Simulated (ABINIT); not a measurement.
# BaTiO3 (P4mm): modes at Γ and the response to a field, part 2 of 2

Aim: the zone-centre modes of BaTiO3 (P4mm).

ABINIT 10.8.3; DFT LDA, scalar-relativistic, plane waves, PseudoDojo norm-conserving pseudopotentials.

So far. Step 3 (Relaxation): The volume changes by -4.4 % in this run and stands -4.4 % from the first cell. Step 4 (Self-consistent run for the response): The cell stands at -0.41 GPa: the relaxation ran with a smoothed and higher cutoff and on another k mesh. The relaxed cell has a = 3.930, c = 3.978 Å (conventional setting).

The database entry behind the starting cell differs from later determinations by our own check (c/a about 0.6 % short), so it need not match the best structure at ambient conditions.

**6. Zone-centre response**

The derivative of the wavefunctions by k comes first, since the response to a field is built on it; then the field and the displacements that symmetry doesn't supply are solved at q = 0.

It reads the wavefunctions written in step 4.

Input file dfpt_gamma.abi:

```
ndtset 2

# common to the responses
getwfk_filepath "gso_WFK"
kptopt 2
nqpt 1
qpt 0.0 0.0 0.0
asr 0
chneut 0

# d/dk
rfelfd1 2
rfdir1 1 1 1
iscf1 -3
tolwfr1 1.0d-20

# displacements, field
rfphon2 1
rfatpol2 1 5
rfdir2 1 1 1
rfelfd2 3
getddk2 1
tolvrs2 1.0d-10
prtwf2 0

# basis, mesh and filling
ecut 38.0
ngkpt 6 6 6
nshiftk 1
shiftk 0.5 0.5 0.5
istwfk *1
occopt 1
nband 20
nstep 100
diemac 9.0
prtebands 0
prtgsr 0
useylm 1

# cell and atoms
acell 3*1.0 Angstrom
rprim 
    3.929517504 0.0 0.0
    0.0 3.929517504 0.0
    0.0 0.0 3.978440465
ntypat 3
znucl 56 22 8
natom 5
typat 1 2 3 3 3
xred 
    0.0 0.0 0.0013615542
    0.5 0.5 0.4887855225
    0.5 0.5 0.0224203990
    0.5 0.0 0.5152162622
    0.0 0.5 0.5152162622
pp_dirpath "./pseudo"
pseudos "Ba.upf, Ti.upf, O.upf"
```

Command:

```sh
$ OMP_NUM_THREADS=1 mpirun -n 16 abinit dfpt_gamma.abi > dfpt_gamma.log
```

Numbers of over 12 decimals in the logs are rounded to 6 here.

dfpt_gamma.abo, the main output file:

```text
[banners, grids, parts of the stress and lines that vanish by symmetry left out]
- input  file    -> dfpt_gamma.abi
- output file    -> dfpt_gamma.abo
- root for input  files -> dfpt_gammai
[...]
DATASET    1 : space group P4 m m (# 99); Bravais tP (primitive tetrag.)
[...]
nfft =       91125          nkpt =         108
[...]
DATASET    2 : space group P4 m m (# 99); Bravais tP (primitive tetrag.)
[...]
nfft =       91125          nkpt =         108
[...]
== DATASET  1 ==================================================================
[...]
cutoff_energies: {ecut:  38.0, pawecutdg:  -1.0, }
[...]
-  8.00000   6.00000  201201                  znucl, zion, pspdat
[...]
Perturbation : derivative vs k along direction   1
[...]
-ETOT  1  -28.144121631890     -2.814E+01 4.591E-01 0.000E+00
 ETOT  2  -28.825567867961     -6.814E-01 7.819E-02 0.000E+00
 ETOT  3  -28.907987289690     -8.242E-02 7.952E-03 0.000E+00
 ETOT  4  -28.922029316514     -1.404E-02 5.280E-03 0.000E+00
 ETOT  5  -28.924949776599     -2.920E-03 7.058E-04 0.000E+00
[...]
At SCF step   41   max residual=  9.99E-21 < tolwfr=  1.00E-20 =>converged.
[...]
Perturbation : derivative vs k along direction   2
[...]
-ETOT  1  -28.144121631594     -2.814E+01 4.591E-01 0.000E+00
[...]
At SCF step   41   max residual=  9.99E-21 < tolwfr=  1.00E-20 =>converged.
[...]
Perturbation : derivative vs k along direction   3
[...]
-ETOT  1  -27.481138851493     -2.748E+01 4.585E-01 0.000E+00
[...]
At SCF step   39   max residual=  9.99E-21 < tolwfr=  1.00E-20 =>converged.
[...]
1        1       0.7752248135    0.0000000000
     1        2       0.0000000000    0.0000000000
     1        3       0.0000000000    0.0000000000
     2        1       0.0000000000    0.0000000000
     2        2       0.7752248135   -0.0000000000
     2        3       0.0000000000    0.0000000000
     3        1       0.0000000000    0.0000000000
     3        2       0.0000000000    0.0000000000
     3        3       0.7678486666   -0.0000000000
[...]
== DATASET  2 ==================================================================
[...]
cutoff_energies: {ecut:  38.0, pawecutdg:  -1.0, }
[...]
Perturbation : displacement of atom   1   along direction   1
[...]
-ETOT  1   4.610622     -7.075E+02 1.725E+00 1.665E+03
[...]
At SCF step   17       vres2   =  5.90E-11 < tolvrs=  1.00E-10 =>converged.
[...]
Perturbation : displacement of atom   1   along direction   3
[...]
-ETOT  1   4.628111     -7.282E+02 1.767E+00 1.894E+03
[...]
At SCF step   26       vres2   =  7.75E-11 < tolvrs=  1.00E-10 =>converged.
[...]
Perturbation : displacement of atom   2   along direction   1
[...]
-ETOT  1   16.850195847993     -5.257E+03 2.588E+01 2.184E+03
[...]
At SCF step   27       vres2   =  6.61E-11 < tolvrs=  1.00E-10 =>converged.
[...]
Perturbation : displacement of atom   2   along direction   3
[...]
-ETOT  1   21.139157463375     -5.388E+03 2.654E+01 6.132E+03
[...]
At SCF step   34       vres2   =  1.01E-11 < tolvrs=  1.00E-10 =>converged.
[...]
Perturbation : displacement of atom   3   along direction   1
[...]
-ETOT  1   8.480785     -3.325E+03 1.367E+00 4.810E+03
[...]
Perturbation : displacement of atom   3   along direction   3
[...]
-ETOT  1   17.085297429144     -3.396E+03 3.145E+00 1.144E+04
[...]
Perturbation : displacement of atom   4   along direction   1
[...]
-ETOT  1   8.403087     -3.331E+03 1.419E+00 4.824E+03
[...]
Perturbation : displacement of atom   4   along direction   2
[...]
-ETOT  1   15.640690899585     -3.304E+03 3.064E+00 1.058E+04
[...]
Perturbation : displacement of atom   4   along direction   3
[...]
-ETOT  1   8.610191     -3.413E+03 1.451E+00 5.234E+03
[...]
Perturbation : homogeneous electric field along direction   1
[...]
-ETOT  1  -114.49498641788     -1.145E+02 1.936E+01 7.821E+03
[...]
At SCF step   25       vres2   =  9.58E-11 < tolvrs=  1.00E-10 =>converged.
[...]
Perturbation : homogeneous electric field along direction   3
[...]
-ETOT  1  -95.571660613494     -9.557E+01 9.102E+00 2.843E+04
[...]
ETOT 31  -114.13420966309      8.100E-13 4.307E-14 7.546E-10
 ETOT 32  -114.13420966309      2.046E-12 1.302E-14 7.219E-11
 At SCF step   32       vres2   =  7.22E-11 < tolvrs=  1.00E-10 =>converged.
[...]
Dielectric tensor, in cartesian coordinates,
[...]
1    7   1    7         6.5001891491        -0.0000000000
   1    7   2    7        -0.0000000000        -0.0000000000
   1    7   3    7        -0.0000000000        -0.0000000000
   2    7   1    7        -0.0000000000        -0.0000000000
   2    7   2    7         6.5001891491        -0.0000000000
   2    7   3    7        -0.0000000000        -0.0000000000
   3    7   1    7        -0.0000000000        -0.0000000000
   3    7   2    7        -0.0000000000        -0.0000000000
   3    7   3    7         5.9533783777        -0.0000000000
  Effective charges, in cartesian coordinates,
[...]
1    1   1    7         2.7540907704         0.0000000000
   2    1   1    7         0.0000000000         0.0000000000
   3    1   1    7         0.0000000000         0.0000000000
   1    2   1    7         7.1215100908         0.0000000000
   2    2   1    7         0.0000000000         0.0000000000
[...]
Effective charges, in cartesian coordinates,
[...]
2    7   1    5         0.0000000000         0.0000000000
   3    7   1    5         0.0000000000         0.0000000000
   1    7   2    5         0.0000000000         0.0000000000
   2    7   2    5        -2.1536966076         0.0000000000
   3    7   2    5         0.0000000000         0.0000000000
   1    7   3    5         0.0000000000         0.0000000000
   2    7   3    5         0.0000000000         0.0000000000
   3    7   3    5        -2.0251215229         0.0000000000
  Phonon wavevector (reduced coordinates) :  0.00000  0.00000  0.00000
 Phonon energies in Hartree :
[...]
Phonon frequencies in cm-1    :
- -8.914232E+01 -8.914232E+01 -2.166306E+00  1.578923E+00  1.578923E+00
-  1.782656E+02  1.827058E+02  1.827058E+02  2.632920E+02  2.926297E+02
-  2.940914E+02  2.940914E+02  4.813076E+02  4.813076E+02  5.085325E+02
  Phonon at Gamma, with non-analyticity in the
[...]
Phonon energies in Hartree :
[...]
Phonon frequencies in cm-1    :
- -8.914232E+01 -2.166306E+00  1.578806E+00  1.578923E+00  1.782656E+02
-  1.795027E+02  1.827058E+02  2.632920E+02  2.926297E+02  2.937838E+02
-  2.940914E+02  4.570031E+02  4.813076E+02  5.085325E+02  6.838367E+02
  Phonon at Gamma, with non-analyticity in the
[...]
Phonon energies in Hartree :
[...]
Phonon frequencies in cm-1    :
- -8.914232E+01 -2.166306E+00  1.578805E+00  1.578923E+00  1.782656E+02
-  1.795027E+02  1.827058E+02  2.632920E+02  2.926297E+02  2.937838E+02
-  2.940914E+02  4.570031E+02  4.813076E+02  5.085325E+02  6.838367E+02
  Phonon at Gamma, with non-analyticity in the
[...]
Phonon energies in Hartree :
[...]
Phonon frequencies in cm-1    :
- -8.914232E+01 -8.914232E+01 -2.164397E+00  1.578923E+00  1.578923E+00
-  1.827058E+02  1.827058E+02  1.900362E+02  2.926297E+02  2.940914E+02
-  2.940914E+02  4.614098E+02  4.813076E+02  4.813076E+02  7.108798E+02
[...]
fcart2     0.0000000000E+00  0.0000000000E+00  0.0000000000E+00
           strten2     0.0000000000E+00  0.0000000000E+00  0.0000000000E+00
================================================================================
```

It took 12 min on 16 MPI ranks of Arm Neoverse V1, shared host; 3.1 h of CPU time.

This step gave:

- miss of the charge sum rule: 0.01383 e
- largest acoustic frequency at the zone centre before the sum rule: -2.17 cm⁻¹
- highest optical zone-centre mode (no LO-TO term): 508.5 cm⁻¹
- lowest optical zone-centre mode: -89.14 cm⁻¹
- mean high-frequency dielectric constant: 6.318
- largest Born charge in size (third of the trace): 6.826 e

Born charge (rows field, columns displacement), before the sum rule (e), principal values of the symmetric part by kind of site:

```
atom  atoms with these values    low  middle   high   mean
 Ba1                        1   2.75    2.75   2.81   2.77
 Ti2                        1   6.23    7.12   7.12   6.83
  O3                        1  -4.98   -2.09  -2.09  -3.05
  O4                        2  -5.64   -2.15  -2.03  -3.27
```

In full for Ti2:

```
7.12 0.00 0.00
0.00 7.12 0.00
0.00 0.00 6.23
```

High-frequency dielectric tensor:

```
6.50 0.00 0.00
0.00 6.50 0.00
0.00 0.00 5.95
```

The acoustic modes at Γ come out as far as 2.2 cm⁻¹ from zero, where they should vanish, a small numerical error; the Born charges miss their sum rule by 0.014 e, which is good. The lowest optical mode is imaginary, 89i cm⁻¹, an instability at this level and on this k mesh.

**7. Modes with the sum rule**

anaddb reads the merged derivatives, imposes the acoustic sum rule and charge neutrality, and adds the LO-TO term along chosen directions.

Input file anaddb.abi:

```
ddb_filepath "gamma_DDB"
output_file "anaddb.abo"
outdata_prefix "anaddb"
asr 1
chneut 1
enunit 2
eivec 1
nph1l 1
qph1l 0.0 0.0 0.0 1.0
dieflag 2
nph2l 3
qph2l 
    1.0 0.0 0.0 0.0
    0.0 0.0 1.0 0.0
    1.0 1.0 1.0 0.0
```

Input file mrgddb.in:

```
gamma_DDB
merged
2
dfpt_gammao_DS2_DDB
gso_DDB
```

Command:

```sh
$ mrgddb < mrgddb.in > mrgddb.log
$ OMP_NUM_THREADS=1 anaddb anaddb.abi > anaddb.log
```

anaddb.abo, the main output file:

```text
[banners, grids, parts of the stress and lines that vanish by symmetry left out]
-outvars_anaddb: echo values of input variables ----------------------

 Flags :
[...]
Dielectric Tensor and Effective Charges
[...]
Effective charge tensors after
[...]
Phonon wavevector (reduced coordinates) :  0.00000  0.00000  0.00000
 Phonon energies in Hartree :
[...]
Phonon energies in meV     :
- -1.105018E+01 -1.105018E+01  0.000000E+00  0.000000E+00  0.000000E+00
-  2.210517E+01  2.265123E+01  2.265123E+01  3.264607E+01  3.628428E+01
-  3.645457E+01  3.645457E+01  5.967531E+01  5.967531E+01  6.305391E+01
 Phonon frequencies in cm-1    :
- -8.912571E+01 -8.912571E+01  0.000000E+00  0.000000E+00  0.000000E+00
-  1.782902E+02  1.826945E+02  1.826945E+02  2.633083E+02  2.926525E+02
-  2.940259E+02  2.940259E+02  4.813139E+02  4.813139E+02  5.085640E+02
 Phonon frequencies in Thz     :
- -2.671922E+00 -2.671922E+00  0.000000E+00  0.000000E+00  0.000000E+00
-  5.345007E+00  5.477044E+00  5.477044E+00  7.893785E+00  8.773501E+00
-  8.814675E+00  8.814675E+00  1.442943E+01  1.442943E+01  1.524637E+01
 Phonon energies in Kelvin  :
- -1.282320E+02 -1.282320E+02  0.000000E+00  0.000000E+00  0.000000E+00
-  2.565199E+02  2.628567E+02  2.628567E+02  3.788419E+02  4.210616E+02
-  4.230377E+02  4.230377E+02  6.925032E+02  6.925032E+02  7.317102E+02
[...]
-  1  0.00000000E+00  4.39731241E-05  0.00000000E+00
-     0.00000000E+00  0.00000000E+00  0.00000000E+00
-  2  0.00000000E+00  2.29533098E-03  0.00000000E+00
-     0.00000000E+00  0.00000000E+00  0.00000000E+00
-  3  0.00000000E+00 -1.83140356E-03  0.00000000E+00
-     0.00000000E+00  0.00000000E+00  0.00000000E+00
-  4  0.00000000E+00 -3.20180896E-03  0.00000000E+00
-     0.00000000E+00  0.00000000E+00  0.00000000E+00
-  5  0.00000000E+00 -2.21327890E-03  0.00000000E+00
-     0.00000000E+00  0.00000000E+00  0.00000000E+00
[...]
-  1  4.39731241E-05  0.00000000E+00  0.00000000E+00
-     0.00000000E+00  0.00000000E+00  0.00000000E+00
-  2  2.29533098E-03  0.00000000E+00  0.00000000E+00
-     0.00000000E+00  0.00000000E+00  0.00000000E+00
-  3 -1.83140356E-03  0.00000000E+00  0.00000000E+00
-     0.00000000E+00  0.00000000E+00  0.00000000E+00
-  4 -2.21327890E-03  0.00000000E+00  0.00000000E+00
-     0.00000000E+00  0.00000000E+00  0.00000000E+00
-  5 -3.20180896E-03  0.00000000E+00  0.00000000E+00
-     0.00000000E+00  0.00000000E+00  0.00000000E+00
[...]
-  1  0.00000000E+00  0.00000000E+00 -1.53373676E-03
-     0.00000000E+00  0.00000000E+00  0.00000000E+00
-  2  0.00000000E+00  0.00000000E+00 -1.53373677E-03
-     0.00000000E+00  0.00000000E+00  0.00000000E+00
-  3  0.00000000E+00  0.00000000E+00 -1.53373689E-03
-     0.00000000E+00  0.00000000E+00  0.00000000E+00
-  4  0.00000000E+00  0.00000000E+00 -1.53373685E-03
-     0.00000000E+00  0.00000000E+00  0.00000000E+00
[...]
Phonon at Gamma, with non-analyticity in the
[...]
Phonon energies in Hartree :
[...]
Phonon energies in meV     :
- -1.105018E+01  0.000000E+00  0.000000E+00  0.000000E+00  2.210517E+01
-  2.225471E+01  2.265123E+01  3.264607E+01  3.628428E+01  3.641642E+01
[...]
Phonon frequencies in cm-1    :
[...]
Phonon frequencies in Thz     :
[...]
Phonon energies in Kelvin  :
[...]
Phonon at Gamma, with non-analyticity in the
[...]
Phonon energies in Hartree :
[...]
Phonon energies in meV     :
[...]
Phonon frequencies in cm-1    :
[...]
Phonon frequencies in Thz     :
[...]
Phonon energies in Kelvin  :
[...]
-  2.628567E+02  2.628567E+02  2.734653E+02  4.210616E+02  4.230377E+02
-  4.230377E+02  6.639570E+02  6.925032E+02  6.925032E+02  1.023088E+03
[...]
-  1  0.00000000E+00  0.00000000E+00 -1.53373678E-03
-     0.00000000E+00  0.00000000E+00  0.00000000E+00
-  2  0.00000000E+00  0.00000000E+00 -1.53373679E-03
-     0.00000000E+00  0.00000000E+00  0.00000000E+00
-  3  0.00000000E+00  0.00000000E+00 -1.53373682E-03
-     0.00000000E+00  0.00000000E+00  0.00000000E+00
-  4  0.00000000E+00  0.00000000E+00 -1.53373679E-03
-     0.00000000E+00  0.00000000E+00  0.00000000E+00
-  5  0.00000000E+00  0.00000000E+00 -1.53373679E-03
-     0.00000000E+00  0.00000000E+00  0.00000000E+00
[...]
-  1  0.00000000E+00  1.53373675E-03  0.00000000E+00
-     0.00000000E+00  0.00000000E+00  0.00000000E+00
[...]
Phonon at Gamma, with non-analyticity in the
[...]
Phonon energies in Hartree :
[...]
Phonon energies in meV     :
- -1.105018E+01  0.000000E+00  0.000000E+00  0.000000E+00  2.063574E+01
-  2.249054E+01  2.265123E+01  2.785727E+01  3.628428E+01  3.644260E+01
-  3.645457E+01  5.680344E+01  5.967531E+01  6.172067E+01  8.605639E+01
 Phonon frequencies in cm-1    :
- -8.912571E+01  0.000000E+00  0.000000E+00  0.000000E+00  1.664385E+02
[...]
Phonon frequencies in Thz     :
[...]
Phonon energies in Kelvin  :
[...]
-  2.609918E+02  2.628567E+02  3.232702E+02  4.210616E+02  4.228988E+02
-  4.230377E+02  6.591765E+02  6.925032E+02  7.162387E+02  9.986430E+02
[...]
-  4  2.80039555E-03  7.53405623E-05  0.00000000E+00
-     0.00000000E+00  0.00000000E+00  0.00000000E+00
-  5 -7.53405628E-05 -2.80039551E-03  0.00000000E+00
-     0.00000000E+00  0.00000000E+00  0.00000000E+00
[...]
;  5 -2.70070451E-03 -5.32822408E-04 -5.03836414E-04
;     0.00000000E+00  0.00000000E+00  0.00000000E+00
-
```

Elapsed: 0.54 s, on 1 thread.

Read from the output:

```yaml
highest_optical_zone_centre_mode_no_lo_to_term: 508.6 cm⁻¹
lowest_optical_zone_centre_mode: -89.13 cm⁻¹
highest_mode_moved_by_the_lo_to_term: 711.1 cm⁻¹
```

No LO-TO term; unit eigenvectors of the mass-weighted matrix, from anaddb's displacements. Modes at Γ, with each element's share of the kinetic energy (negative means imaginary):

```
mode  frequency (cm⁻¹)  Ba %  Ti %  O %
   1             -89.1     0    46   54
   2             -89.1     0    46   54
   3               0.0    59    21   21
   4               0.0    59    21   21
   5               0.0    59    21   21
   6             178.3    40    20   40
   7             182.7    41    32   27
   8             182.7    41    32   27
   9             263.3     1    60   39
  10             292.7     0     0  100
  11             294.0     0     0  100
  12             294.0     0     0  100
  13             481.3     0     2   98
  14             481.3     0     2   98
  15             508.6     0     0  100
```

Displacements in mode 1 (-89.1 cm⁻¹), the largest set to 1:
```
Ba1  0.00  0.01  0.00
Ti2  0.00  0.72  0.00
O3   0.00 -0.57  0.00
O4   0.00 -1.00  0.00
O5   0.00 -0.69  0.00
```

Displacements in mode 11 (294.0 cm⁻¹), the largest set to 1:
```
Ba1  0.00  0.01  0.00
Ti2  0.00  0.02  0.00
O3   0.00 -1.00  0.00
O4   0.00 -0.02  0.00
O5   0.00  0.92  0.00
```

With imaginary modes the relaxed-ion tensors have no meaning and are not tabulated.

The rule moves no optical mode by more than 0.1 cm⁻¹.

**8. What came out**

```json
{"space group after relaxation": "P4mm", "volume per atom": "12.3 Å³", "highest optical zone-centre mode (no LO-TO term)": "508.6 cm⁻¹", "lowest optical zone-centre mode": "-89.1 cm⁻¹", "highest mode moved by the LO-TO term": "711.1 cm⁻¹", "mean high-frequency dielectric constant": "6.32", "largest Born charge in size (third of the trace)": "6.83 e", "imaginary optical modes at the zone centre (no q mesh in this session)": "yes"}
```

What this shows: At the LDA level the optical modes of BaTiO3 (P4mm) at the zone centre (no LO-TO term) run from 89i to 509 cm⁻¹, so the structure is a saddle point, with 2 modes beyond 10i cm⁻¹ there. The base run prints -0.41 GPa, mostly the error of a finite basis; the relaxation, with a smoothed and higher cutoff, had brought the cell to rest. Along the directions run, the highest mode that the macroscopic field moves lies at 711 cm⁻¹. These are harmonic frequencies at zero temperature: anharmonic shifts and linewidths and thermal expansion are left out. Spin-orbit coupling is left out, which can matter for the heavy elements here. The published file for Ba has no f projectors, which tends to make oxide cells too large.

[Host names and launcher messages were left out of these logs when they were recorded.]

[Logs are printed without paths, hosts, clocks, repeated set-up lines and the standing remarks that a program may print on its own settings, such as how far it seeks lower states.]

[Hosts, paths, dates, database ids (printed as entryN), source tags and the programs' standing remarks are cut or masked in the printed files.]
